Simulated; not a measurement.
## BaS (model cell, started as NiAs type): heat capacity C_V against temperature, fitted and tested on a withheld row

System: BaS (model cell, started as NiAs type), 2 Ba and 2 S in the cell, space group P6_3/mmc. Cell as run: a = 4.376, b = 4.376, c = 7.684 Å, angles 90.0, 90.0, 120.0°, 4 atoms. From the study “BaS (model cell, started as NiAs type): from the cell to its phonons”.

Method: DFT PBEsol, scalar-relativistic, plane waves, PAW; PAW set soft_1. Settings shared by all rows: cutoff 420 eV, 6×6×4 k-mesh, 3×3×2 q-mesh, fixed occupations, PAW set soft 1. The program's warnings: phonon interpolation lacks quadrupole term. Without the field, the optical modes at Γ span 49 to 231 cm⁻¹. With the macroscopic field of the longitudinal modes the top of the zone-centre spectrum lies at 258 cm⁻¹, against 231 cm⁻¹ without it. Spin-orbit coupling is left out, which can matter for the heavy elements here. The starting cell was built on a prototype and not taken from a measurement, so the phase need not exist. These are harmonic frequencies at zero temperature: anharmonic shifts, linewidths and thermal expansion are left out.

Harmonic thermodynamic functions per atom, from the density of states. Interpolated from a 3×3×2 q mesh.

Computed values, one withheld:

```
temperature (K)  heat capacity C_V (J/mol-atom/K)
              0                              0.00
             50                             10.66
            100                             18.73
            200                             23.05
            300                             24.06
            400                                 ?
            500                             24.62
            600                             24.72
            700                             24.78
            800                             24.81
            900                             24.84
           1000                             24.86
```

Choose a law, fit it, and give the withheld heat capacity C_V (temperature = 400 K).

**Law.** At high temperature the harmonic heat capacity approaches 3R as C_V = 3R (1 − Θ²/20T² + b/T⁴), a parabola in 1/T², with Θ the second-moment Debye temperature. Only rows above 0.85 × 3R are used. In symbols, C_V = c0 + c1 w + c2 w², w = 10⁴/T², with heat capacity C_V in J/mol-atom/K.

**Fit.** Least squares on 8 rows gives c0 = 24.9427, c1 = -8.2115 and c2 = 2.5588.

```csv
temperature (K),w,computed,fit,computed − fit
200,0.25,23.05,23.050,0.000
300,0.11111,24.06,24.062,-0.002
500,0.04,24.62,24.618,0.002
600,0.027778,24.72,24.717,0.003
700,0.020408,24.78,24.776,0.004
800,0.015625,24.81,24.815,-0.005
900,0.012346,24.84,24.842,-0.002
1000,0.01,24.86,24.861,-0.001
```

The intercept, 24.94, stands against 3R = 24.94 J/(mol K). From the linear term, Θ = √(−20 × 10⁴ c1 / c0) = 257 K.

**Prediction.** At temperature = 400 K, w = 0.0625, so the law predicts 24.439 J/mol-atom/K. The computed value is 24.44 J/mol-atom/K, within one unit of its last digit of the prediction. The row lies between fitted rows, so this is an interpolation. The miss is of the size of the rounding of the printed values.

Cost of the run (DFPT phonons, PBEsol, BaS, 4 atoms, k-mesh 6×6×4, cutoff 420 eV, q-mesh 3×3×2): 97 s of wall time on 4 threads of Arm Neoverse V2, shared host.

[Logs are printed without paths, hosts, clocks, repeated set-up lines and the standing remarks that a program may print on its own settings, such as how far it seeks lower states.]

[Hosts, paths, dates, database ids (printed as entryN), source tags and the programs' standing remarks are cut or masked in the printed files.]
